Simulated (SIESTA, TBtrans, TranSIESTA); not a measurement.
## Transport through 7 atomic layers of Ge(001), Ge-terminated, between Pt(100) leads (relaxed at zero bias, lead layers held)

A study of how the conductance of 7 atomic layers of Ge(001), Ge-terminated, between Pt(100) leads (relaxed at zero bias, lead layers held) changes with the level of theory. The current runs along the third cell vector; the first and last atoms are layers of the leads.

Calculated with SIESTA 5.4.2, TranSIESTA 5.4.2 and TBtrans 5.4.2; PBE, numerical atomic orbitals (DZP), PseudoDojo norm-conserving files converted to PSML; other levels are named step by step, in the first sound run; inputs show where later runs differ.

Most raw output is cut from this account.

### 1. The structure

The cell holds 33 atoms: 26 Pt and 7 Ge. Its edges and angles: a = 3.970 Å, b = 3.970 Å, c = 36.138 Å, α = 90.0°, β = 90.0°, γ = 90.0°. Regions: left electrode layer, 8 atoms (8 Pt); scattering region, 17 atoms (10 Pt and 7 Ge); right electrode layer, 8 atoms (8 Pt). The structure's axis is c.

### 2. Relaxing the channel

The cell was put together by a script, and a conductance hangs on how the channel binds, so the channel relaxes first, in a cell of fixed length. The input lists the atoms that are held; the electrode layers are among them, since they must match the electrode run.

RELAX.fdf reads:

```
SystemLabel RELAX
NumberOfAtoms 33
NumberOfSpecies 2
%block ChemicalSpeciesLabel
  1 78 Pt
  2 32 Ge
%endblock ChemicalSpeciesLabel
LatticeConstant 1.0 Ang
%block LatticeVectors
  3.970000 0.000000 0.000000
  0.000000 3.970000 0.000000
  0.000000 0.000000 36.137542
%endblock LatticeVectors
AtomicCoordinatesFormat Ang
%block AtomicCoordinatesAndAtomicSpecies
  0.000000 0.000000 0.992500 1
  1.985000 1.985000 0.992500 1
  1.985000 0.000000 2.977500 1
  0.000000 1.985000 2.977500 1
  0.000000 0.000000 4.962500 1
  1.985000 1.985000 4.962500 1
  1.985000 0.000000 6.947500 1
  0.000000 1.985000 6.947500 1
  0.000000 0.000000 8.932500 1
  1.985000 1.985000 8.932500 1
  1.985000 0.000000 10.917500 1
  0.000000 1.985000 10.917500 1
  0.000000 0.000000 12.658010 2
  1.985000 0.000000 14.130764 2
  1.985000 1.985000 15.603517 2
  0.000000 1.985000 17.076271 2
  0.000000 0.000000 18.549025 2
  1.985000 0.000000 20.021779 2
  1.985000 1.985000 21.494532 2
  1.985000 0.000000 23.235042 1
  0.000000 1.985000 23.235042 1
  0.000000 0.000000 25.220042 1
  1.985000 1.985000 25.220042 1
  1.985000 0.000000 27.205042 1
  0.000000 1.985000 27.205042 1
  0.000000 0.000000 29.190042 1
  1.985000 1.985000 29.190042 1
  1.985000 0.000000 31.175042 1
  0.000000 1.985000 31.175042 1
  0.000000 0.000000 33.160042 1
  1.985000 1.985000 33.160042 1
  1.985000 0.000000 35.145042 1
  0.000000 1.985000 35.145042 1
%endblock AtomicCoordinatesAndAtomicSpecies
XC.Functional GGA
XC.Authors PBE
PAO.BasisSize DZP
PAO.EnergyShift 0.01 Ry
PAO.SplitNorm 0.15
Mesh.Cutoff 250 Ry
ElectronicTemperature 800 K
Spin non-polarized
MaxSCFIterations 70
SCF.MustConverge true
SCF.DM.Tolerance 0.001
SCF.H.Tolerance 0.01 eV
SCF.Mixer.Method Pulay
SCF.Mixer.Weight 0.05
SCF.Mixer.History 10
WriteMullikenPop 1
%block kgrid.MonkhorstPack
  5 0 0 0.0
  0 5 0 0.0
  0 0 1 0.0
%endblock kgrid.MonkhorstPack
Diag.ParallelOverK true
MD.TypeOfRun Broyden
MD.Steps 16
MD.MaxForceTol 0.08 eV/Ang
MD.MaxDispl 0.15 Ang
Geometry.Must.Converge false
WriteForces true
WriteMDXmol true
%block Geometry.Constraints
  atom [1 -- 8]
  atom [26 -- 33]
%endblock Geometry.Constraints
```

Command:

```sh
OMP_NUM_THREADS=1 mpirun -n 4 siesta RELAX.fdf > relax.out
```

Elapsed: 11 min, on 4 MPI ranks of Arm Neoverse V1, shared host; peak memory 1.3 GiB.

Relaxation path:

```
step  energy less that of the first step (eV)
   1                                   0.0000
   2                                  -0.1660
   3                                  -0.3473
   4                                  -0.3569
   5                                  -0.3688
```

The atoms that moved most (Å):

```
atom     dx     dy      dz  length
Ge19  0.000  0.000   0.127   0.127
Ge13  0.000  0.000  -0.126   0.126
Pt12  0.000  0.000   0.077   0.077
Pt21  0.000  0.000  -0.077   0.077
Pt20  0.000  0.000   0.059   0.059
Pt11  0.000  0.000  -0.058   0.058
Pt22  0.000  0.000   0.030   0.030
Pt10  0.000  0.000  -0.024   0.024
```

The relaxed structure:

```xyz
33
Lattice="3.9700 0.0000 0.0000 0.0000 3.9700 0.0000 0.0000 0.0000 36.1375" Properties=species:S:1:pos:R:3 pbc="T T T"
Pt    0.0000    0.0000    0.9925
Pt    1.9850    1.9850    0.9925
Pt    1.9850    0.0000    2.9775
Pt    0.0000    1.9850    2.9775
Pt    0.0000    0.0000    4.9625
Pt    1.9850    1.9850    4.9625
Pt    1.9850    0.0000    6.9475
Pt    0.0000    1.9850    6.9475
Pt    0.0000    0.0000    8.9319
Pt    1.9850    1.9850    8.9085
Pt    1.9850    0.0000   10.8599
Pt    0.0000    1.9850   10.9949
Ge    0.0000    0.0000   12.5320
Ge    1.9850    0.0000   14.1543
Ge    1.9850    1.9850   15.6094
Ge    0.0000    1.9850   17.0764
Ge    0.0000    0.0000   18.5438
Ge    1.9850    0.0000   19.9999
Ge    1.9850    1.9850   21.6212
Pt    1.9850    0.0000   23.2943
Pt    0.0000    1.9850   23.1585
Pt    0.0000    0.0000   25.2505
Pt    1.9850    1.9850   25.2243
Pt    1.9850    0.0000   27.2022
Pt    0.0000    1.9850   27.2285
Pt    0.0000    0.0000   29.1900
Pt    1.9850    1.9850   29.1900
Pt    1.9850    0.0000   31.1750
Pt    0.0000    1.9850   31.1750
Pt    0.0000    0.0000   33.1600
Pt    1.9850    1.9850   33.1600
Pt    1.9850    0.0000   35.1450
Pt    0.0000    1.9850   35.1450
```

This step gave:

| Property | Result |
| --- | --- |
| free energy | -109370.8034 eV |
| Fermi energy | -2.583 eV |
| orbitals | 620 |
| largest force component on a free atom | 0.06594 eV/Å |
| geometry steps | 6 |

The path lists 5 of the run's 6 geometries; the energy of the last one is missing from the table. From the first geometry to the last the energy changes by -0.374 eV.

### 3. Bulk run of the lead

This step: PBE, numerical atomic orbitals (DZP), PseudoDojo norm-conserving files converted to PSML; periodic bulk run (SIESTA 5.4.2).

System of this step: principal layer of the lead. The structure is cubic, space group Fm-3m (No. 225). Conventional cell: a = 3.970 Å, b = 3.970 Å, c = 3.970 Å, α = 90.00°, β = 90.00°, γ = 90.00°. Pt has 12 Pt at 2.81 Å nearest.

First the electrode alone: a periodic run of one principal layer, saved for the self-energies. Its Fermi level is the reference for all that follows.

ELEC.fdf reads:

```
SystemLabel ELEC
NumberOfAtoms 8
NumberOfSpecies 2
%block ChemicalSpeciesLabel
  1 78 Pt
  2 32 Ge
%endblock ChemicalSpeciesLabel
LatticeConstant 1.0 Ang
%block LatticeVectors
  3.970000 0.000000 0.000000
  0.000000 3.970000 0.000000
  0.000000 0.000000 7.940000
%endblock LatticeVectors
AtomicCoordinatesFormat Ang
%block AtomicCoordinatesAndAtomicSpecies
  0.000000 0.000000 0.992500 1
  1.985000 1.985000 0.992500 1
  1.985000 0.000000 2.977500 1
  0.000000 1.985000 2.977500 1
  0.000000 0.000000 4.962500 1
  1.985000 1.985000 4.962500 1
  1.985000 0.000000 6.947500 1
  0.000000 1.985000 6.947500 1
%endblock AtomicCoordinatesAndAtomicSpecies
XC.Functional GGA
XC.Authors PBE
PAO.BasisSize DZP
PAO.EnergyShift 0.01 Ry
PAO.SplitNorm 0.15
Mesh.Cutoff 300 Ry
ElectronicTemperature 300 K
Spin non-polarized
MaxSCFIterations 200
SCF.MustConverge true
SCF.DM.Tolerance 0.0001
SCF.H.Tolerance 0.001 eV
SCF.Mixer.Method Pulay
SCF.Mixer.Weight 0.05
SCF.Mixer.History 10
WriteMullikenPop 1
%block kgrid.MonkhorstPack
  8 0 0 0.0
  0 8 0 0.0
  0 0 12 0.0
%endblock kgrid.MonkhorstPack
Diag.ParallelOverK true
TS.HS.Save true
TS.DE.Save true
```

Command:

```sh
OMP_NUM_THREADS=1 mpirun -n 4 siesta ELEC.fdf > dzp.lead.out
```

It took 24 s on 4 MPI ranks; peak memory 0.79 GiB.

This step gave:

| Quantity | Value |
| --- | --- |
| free energy | -28419.9113 eV |
| Fermi energy | -2.060 eV |
| orbitals | 152 |
| largest coupling past the next principal layer | 0 eV |

SIESTA lists orbital radii in bohr. The longest on the lead's atoms, 6.39 bohr, is 3.38 Å, so two such orbitals overlap up to 6.77 Å; the nearest atoms of layers two apart are 10.12 Å apart. The projectors of the pseudopotentials let the Hamiltonian reach a little farther than the overlap.

A principal layer may touch only the next one. The stored Hamiltonian has no element past the next layer.

### 4. The junction at zero bias

This step: PBE, numerical atomic orbitals (DZP), PseudoDojo norm-conserving files converted to PSML; open system by non-equilibrium Green functions (TranSIESTA 5.4.2).

System of this step: 7 atomic layers of Ge(001), Ge-terminated, between Pt(100) leads as built, then relaxed. The cell holds 33 atoms: 26 Pt and 7 Ge. Cell: a = 3.970 Å, b = 3.970 Å, c = 36.138 Å, α = 90.0°, β = 90.0°, γ = 90.0°. Regions: left electrode layer, 8 atoms (8 Pt); scattering region, 17 atoms (10 Pt and 7 Ge); right electrode layer, 8 atoms (8 Pt). The structure's axis is c.

The scattering region is made self-consistent with the leads attached; the density comes from a contour in the complex plane, and the charge is free to flow in or out.

DEV.fdf reads:

```
SystemLabel DEV
NumberOfAtoms 33
NumberOfSpecies 2
%block ChemicalSpeciesLabel
  1 78 Pt
  2 32 Ge
%endblock ChemicalSpeciesLabel
LatticeConstant 1.0 Ang
%block LatticeVectors
  3.970000 0.000000 0.000000
  0.000000 3.970000 0.000000
  0.000000 0.000000 36.137542
%endblock LatticeVectors
AtomicCoordinatesFormat Ang
%block AtomicCoordinatesAndAtomicSpecies
  0.000000 0.000000 0.992500 1
  1.985000 1.985000 0.992500 1
  1.985000 0.000000 2.977500 1
  0.000000 1.985000 2.977500 1
  0.000000 0.000000 4.962500 1
  1.985000 1.985000 4.962500 1
  1.985000 0.000000 6.947500 1
  0.000000 1.985000 6.947500 1
  0.000000 -0.000000 8.931883 1
  1.985000 1.985000 8.908523 1
  1.985000 0.000000 10.859927 1
  -0.000000 1.985000 10.994903 1
  -0.000000 0.000000 12.531996 2
  1.985000 0.000000 14.154321 2
  1.985000 1.985000 15.609404 2
  0.000000 1.985000 17.076388 2
  -0.000000 0.000000 18.543754 2
  1.985000 0.000000 19.999894 2
  1.985000 1.985000 21.621156 2
  1.985000 0.000000 23.294301 1
  -0.000000 1.985000 23.158538 1
  -0.000000 -0.000000 25.250495 1
  1.985000 1.985000 25.224320 1
  1.985000 -0.000000 27.202229 1
  -0.000000 1.985000 27.228468 1
  0.000000 0.000000 29.190042 1
  1.985000 1.985000 29.190042 1
  1.985000 0.000000 31.175042 1
  0.000000 1.985000 31.175042 1
  0.000000 0.000000 33.160042 1
  1.985000 1.985000 33.160042 1
  1.985000 0.000000 35.145042 1
  0.000000 1.985000 35.145042 1
%endblock AtomicCoordinatesAndAtomicSpecies
XC.Functional GGA
XC.Authors PBE
PAO.BasisSize DZP
PAO.EnergyShift 0.01 Ry
PAO.SplitNorm 0.15
Mesh.Cutoff 300 Ry
ElectronicTemperature 300 K
Spin non-polarized
MaxSCFIterations 200
SCF.MustConverge true
SCF.DM.Tolerance 0.002
SCF.H.Tolerance 0.03 eV
TS.SCF.DM.Tolerance 0.0001
TS.SCF.H.Tolerance 2.205e-04 Ry
SCF.Mixer.Method Pulay
SCF.Mixer.Weight 0.05
SCF.Mixer.History 10
WriteMullikenPop 1
%block kgrid.MonkhorstPack
  8 0 0 0.0
  0 8 0 0.0
  0 0 2 0.0
%endblock kgrid.MonkhorstPack
%block TS.Elecs
  Left
  Right
%endblock TS.Elecs
%block TS.Elec.Left
  HS ELEC.TSHS
  DM-init bulk
  chemical-potential Left
  semi-inf-direction -A3
  electrode-position 1
  bulk true
  Eta 0.0001 eV
  Out-of-core true
  tbt.Out-of-core false
%endblock TS.Elec.Left
%block TS.Elec.Right
  HS ELEC.TSHS
  DM-init bulk
  chemical-potential Right
  semi-inf-direction +A3
  electrode-position end -1
  bulk true
  Eta 0.0001 eV
  Out-of-core true
  tbt.Out-of-core false
%endblock TS.Elec.Right
%block TS.ChemPots
  Left
  Right
%endblock TS.ChemPots
%block TS.ChemPot.Left
  mu V/2
  contour.eq
    begin
      C-Left
      T-Left
    end
%endblock TS.ChemPot.Left
%block TS.Contour.C-Left
  part circle
  from -120.0 eV + V/2 to -10 kT + V/2
  points 40
  method g-legendre
%endblock TS.Contour.C-Left
%block TS.Contour.T-Left
  part tail
  from prev to inf
  points 10
  method g-fermi
%endblock TS.Contour.T-Left
%block TS.ChemPot.Right
  mu -V/2
  contour.eq
    begin
      C-Right
      T-Right
    end
%endblock TS.ChemPot.Right
%block TS.Contour.C-Right
  part circle
  from -120.0 eV - V/2 to -10 kT - V/2
  points 40
  method g-legendre
%endblock TS.Contour.C-Right
%block TS.Contour.T-Right
  part tail
  from prev to inf
  points 10
  method g-fermi
%endblock TS.Contour.T-Right
TS.Elecs.Neglect.Principal true
TS.Contours.Eq.Pole 2.5 eV
%block TS.Contours.nEq
  neq
%endblock TS.Contours.nEq
%block TS.Contour.nEq.neq
  part line
  from -|V|/2 - 5 kT to |V|/2 + 5 kT
  delta 0.02 eV
  method mid-rule
%endblock TS.Contour.nEq.neq
Diag.ParallelOverK true
SaveElectrostaticPotential true
DM.UseSaveDM true
SolutionMethod transiesta
TS.Voltage 0 eV
TS.SCF.dQ.Converge false
TS.Contours.nEq.Eta 0.005 eV
```

Command:

```sh
OMP_NUM_THREADS=1 mpirun -n 4 siesta DEV.fdf > dzp.scf0.out
```

Wall time 17 min (4 MPI ranks); peak memory 1.4 GiB.

This step gave:

- orbitals: 620
- excess charge of the open region: 0.00626 e

The open region is not held to a fixed charge; it ends 0.0063 electron over neutrality, which is small.

### 5. T(E) at 0 V

This step: PBE, numerical atomic orbitals (DZP), PseudoDojo norm-conserving files converted to PSML; open system by non-equilibrium Green functions (TBtrans 5.4.2).

T(E) comes from the Green function of the saved Hamiltonian with both leads attached, energy by energy.

TBT.fdf reads:

```
TS.Voltage 0 eV
%block TBT.k
  14 0 0 0.0
  0 14 0 0.0
  0 0 1 0.0
%endblock TBT.k
%block TBT.Contour.line
  from -0.62 eV to 0.62 eV
  delta 0.04 eV
  method mid-rule
%endblock TBT.Contour.line
TBT.T.Bulk true
TBT.DOS.Gf true
TBT.T.Eig 0
TBT.Elecs.Eta 0.0001 eV
%include DEV.fdf
```

Command:

```sh
OMP_NUM_THREADS=1 mpirun -n 4 tbtrans TBT.fdf > dzp.tbt0.out
```

Run time: 5.7 min. Hardware: 4 MPI ranks; peak memory 0.23 GiB.

This step gave:

```
transmission at the Fermi level : 0.3569
open channels of the lead       : 4.118
conductance                     : 0.3562 G₀
conductance per area            : 1.75e14 S/m²
```

One spin. Table of transmission by energy, zero at the Fermi level:

```
energy (eV)  transmission
     -0.600         0.420
     -0.560         0.459
     -0.520         0.500
     -0.480         0.448
     -0.440         0.456
     -0.360         0.498
     -0.320         0.523
     -0.240         0.475
     -0.200         0.455
     -0.160         0.446
     -0.080         0.382
     -0.040         0.356
      0.000         0.357
      0.040         0.346
      0.080         0.343
      0.160         0.331
      0.200         0.310
      0.240         0.302
      0.320         0.280
      0.360         0.251
      0.440         0.258
      0.480         0.270
      0.560         0.271
      0.600         0.267
```

At the mean Fermi level; k in fractions of b1, b2. Transmission by k, the first 40 of 100 rows:

```
      k1       k2    weight        t
 -0.4286        0    0.0102   0.6211
 -0.3571        0    0.0102   0.5613
 -0.2857        0    0.0102   0.5296
 -0.2143        0    0.0102     0.78
 -0.1429        0    0.0102   0.9166
-0.07143        0    0.0102    1.339
       0        0  0.005102   0.8973
     0.5        0  0.005102    0.618
 -0.4286  0.07143    0.0102   0.8484
 -0.3571  0.07143    0.0102   0.6215
 -0.2857  0.07143    0.0102   0.7611
 -0.2143  0.07143    0.0102   0.8268
 -0.1429  0.07143    0.0102    0.151
-0.07143  0.07143    0.0102   0.8751
       0  0.07143    0.0102    1.346
 0.07143  0.07143    0.0102   0.8751
  0.1429  0.07143    0.0102    0.151
  0.2143  0.07143    0.0102   0.8268
  0.2857  0.07143    0.0102   0.7611
  0.3571  0.07143    0.0102   0.6215
  0.4286  0.07143    0.0102   0.8484
     0.5  0.07143    0.0102   0.9262
 -0.4286   0.1429    0.0102   0.3005
 -0.3571   0.1429    0.0102  0.06166
 -0.2857   0.1429    0.0102   0.2159
 -0.2143   0.1429    0.0102   0.5969
 -0.1429   0.1429    0.0102   0.5647
-0.07143   0.1429    0.0102   0.1462
       0   0.1429    0.0102   0.9297
 0.07143   0.1429    0.0102   0.1462
  0.1429   0.1429    0.0102   0.5647
  0.2143   0.1429    0.0102   0.5969
  0.2857   0.1429    0.0102   0.2159
  0.3571   0.1429    0.0102  0.06166
  0.4286   0.1429    0.0102   0.3005
     0.5   0.1429    0.0102   0.3843
 -0.4286   0.2143    0.0102  4.37e-4
 -0.3571   0.2143    0.0102  0.05251
 -0.2857   0.2143    0.0102  0.07384
 -0.2143   0.2143    0.0102   0.1889
```

Mulliken DOS an atom, one spin over height of the atomic layer and energy from the Fermi level.

Ten even steps from '0' (0.07 states/eV) to '9' (1.36 states/eV), each cell a mean:
```
110000000010
110000000110
110000000110
110000000121
110000000121
220000000323
310000000123
310000000134
520000000257
530000000258
620000000257
620000000268
730000000369
730000000369
840000000479
740000000367
730100010366
630100010355
630100010355
630100000354
630100010355
630000000364
```
Columns: height of the atomic layer (Å) from 8.92 to 27.2 (not evenly spaced); rows upwards: energy from the Fermi level (eV) from -0.6 to 0.6.

One spin. Open channels of the lead against energy, zero at the Fermi level:

```
energy (eV)  open channels of the lead
     -0.600                       4.26
     -0.560                       4.46
     -0.480                       4.26
     -0.440                       4.26
     -0.360                       4.38
     -0.320                       4.53
     -0.240                       4.79
     -0.200                       5.02
     -0.160                       4.99
     -0.080                       4.75
     -0.040                       4.44
      0.000                       4.12
      0.040                       3.74
      0.080                       3.53
      0.160                       2.80
      0.200                       2.47
      0.240                       2.45
      0.320                       2.37
      0.360                       1.88
      0.440                       1.87
      0.480                       1.58
      0.560                       1.58
      0.600                       1.62
```

One spin; device region. Density of states, device against energy, zero at the Fermi level; read off at these points:

energy (eV), density of states, device (states/eV) and a bar from the least value:
```
   -0.600        8.1 ####################
   -0.560        8.2 ####################
   -0.480        8.1 ####################
   -0.440        8.0 ###################
   -0.360        8.4 #####################
   -0.320        8.8 ######################
   -0.240        9.6 #########################
   -0.200       11.0 ##############################
   -0.160       10.3 ############################
   -0.080        9.0 #######################
   -0.040        8.8 ######################
    0.000        8.1 ####################
    0.040        7.5 ##################
    0.080        8.2 ####################
    0.160        6.9 ################
    0.200        4.8 ########
    0.240        4.9 ########
    0.320        5.8 ############
    0.360        3.2 ###
    0.440        3.7 ####
    0.480        3.2 ##
    0.560        2.5 
    0.600        2.7 #
```

The conductance is 0.356 G0. By hand: With G0 = 2e²/h = 77.48 µS, G = 0.356 × 77.48 µS = 27.6 µS, a resistance of 36.2 kΩ a cell. Per area that is a resistance of 0.00571 Ω µm², or 5.22 fΩ m² once the contact resistance of the lead's 4.101 channels (thermal mean) is taken off.

### 6. Self-consistent junction, 0 V, case periodic cell

This step: PBE, numerical atomic orbitals (DZP), PseudoDojo norm-conserving files converted to PSML; periodic run of the junction (SIESTA 5.4.2).

Changed here: periodic cell. A periodic run needs no contour and no self-energies in its cycle; at zero bias it agrees with the open one where the leads screen well.

Edit DEV.fdf of step 4 so:

```diff
@@ -59,6 +59,4 @@
 SCF.MustConverge true
-SCF.DM.Tolerance 0.002
-SCF.H.Tolerance 0.03 eV
-TS.SCF.DM.Tolerance 0.0001
-TS.SCF.H.Tolerance 2.205e-04 Ry
+SCF.DM.Tolerance 0.0001
+SCF.H.Tolerance 0.001 eV
 SCF.Mixer.Method Pulay
@@ -156,5 +154,3 @@
 DM.UseSaveDM true
-SolutionMethod transiesta
-TS.Voltage 0 eV
-TS.SCF.dQ.Converge false
-TS.Contours.nEq.Eta 0.005 eV
+SolutionMethod diagon
+TS.HS.Save true
```

Command:

```sh
OMP_NUM_THREADS=1 mpirun -n 4 siesta DEV.fdf > periodic.scf0.out
```

It took 11 min on 4 MPI ranks; peak memory 1.4 GiB.

Counted from each run's Fermi level, the end layer's on-site energies lie 0.0037 eV from those of the bulk electrode, a small step on average.

### 7. T(E) at 0 V, case periodic cell

This step: PBE, numerical atomic orbitals (DZP), PseudoDojo norm-conserving files converted to PSML; Hamiltonian of the periodic cell between leads' self-energies (TBtrans 5.4.2).

Edit TBT.fdf of step 5 so:

```diff
@@ -1,2 +1,3 @@
 TS.Voltage 0 eV
+TBT.HS DEV.TSHS
 %block TBT.k
```

Command:

```sh
OMP_NUM_THREADS=1 mpirun -n 4 tbtrans TBT.fdf > periodic.tbt0.out
```

Wall time 5.7 min (4 MPI ranks); peak memory 0.24 GiB.

One spin. The transmission by energy, zero at the Fermi level:

```
energy (eV)  transmission
     -0.600         0.425
     -0.560         0.467
     -0.520         0.505
     -0.480         0.449
     -0.440         0.460
     -0.360         0.499
     -0.320         0.522
     -0.240         0.474
     -0.200         0.454
     -0.160         0.445
     -0.080         0.381
     -0.040         0.355
      0.000         0.357
      0.040         0.347
      0.080         0.343
      0.160         0.331
      0.200         0.311
      0.240         0.301
      0.320         0.280
      0.360         0.254
      0.440         0.258
      0.480         0.271
      0.560         0.269
      0.600         0.267
```

The conductance is 0.356 G0, within 0.5 % of that of the case PBE, DZP. Per area that is a resistance of 0.00571 Ω µm², or 5.22 fΩ m² once the contact resistance of the lead's 4.101 channels (thermal mean) is taken off.

(Continued in part 2 of 2.)

[Logs are printed without paths, hosts, clocks, repeated set-up lines and the standing remarks that a program may print on its own settings, such as how far it seeks lower states.]

[Hosts, paths, dates, database ids (printed as entryN), source tags and the programs' standing remarks are cut or masked in the printed files.]
